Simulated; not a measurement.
# The potential step between two gates: graphene 3 layers, AB

Two oppositely charged gates put a neutral stack in a displacement field D. The voltage between them is D/ε₀ times an electrical distance, shorter than the real one because the stack screens.

**Method.** Plane waves with PAW datasets (the program's set soft_2), PBE-D3(BJ); isolated slab, charged sheets 4 Å from the outer atoms behind model barriers, atoms held. Voltages count from the uncharged case.

| run | D/ε₀ (V/nm) | step in an electron's potential, upper less lower gate (eV) |
| --- | --- | --- |
| run 1 | 0.000 | 0.000 |
| run 2 | 0.543 | 0.408 |
| run 3 | 1.086 | 0.826 |
| run 4 | 2.171 | 1.648 |
| run 5 | 4.343 | ? |

Q: Estimate the withheld value from the rows shown.

A least-squares line through the 4 rows shown has slope 0.7598 and intercept −0.0013; no row lies more than 0.003 eV off it. The size of the slope, 0.760 nm, is the electrical distance; the sheets are 1.478 nm apart, and screening reaches beyond the outer atoms. At 4.343 it gives 0.7598 × 4.343 + (−0.0013) = 3.299 eV, beyond the rows fitted. Rounding and scatter of the rows alone allow about ±0.010 eV there.

The run itself gives 3.197 eV: a miss of −0.102 eV, or 3.2 % of the value. Screening changes with the field.

**Limits.** The gates are model sheets, not atoms.

Measured cost of this study's runs, whether or not they are used above (PBE-D3(BJ), C, 6 atoms, cutoff 420 eV), all on 4 threads of Arm Neoverse V1, shared host:

| run | k-mesh | runs | wall time |
| --- | --- | --- | --- |
| cell relaxation | 18×18×1 | 1 | 22 s |
| SCF, bands and DOS | 66×66×1 | 3 | 63 to 77 s each |
| SCF and bands | 66×66×1 | 2 | 77 to 83 s each |
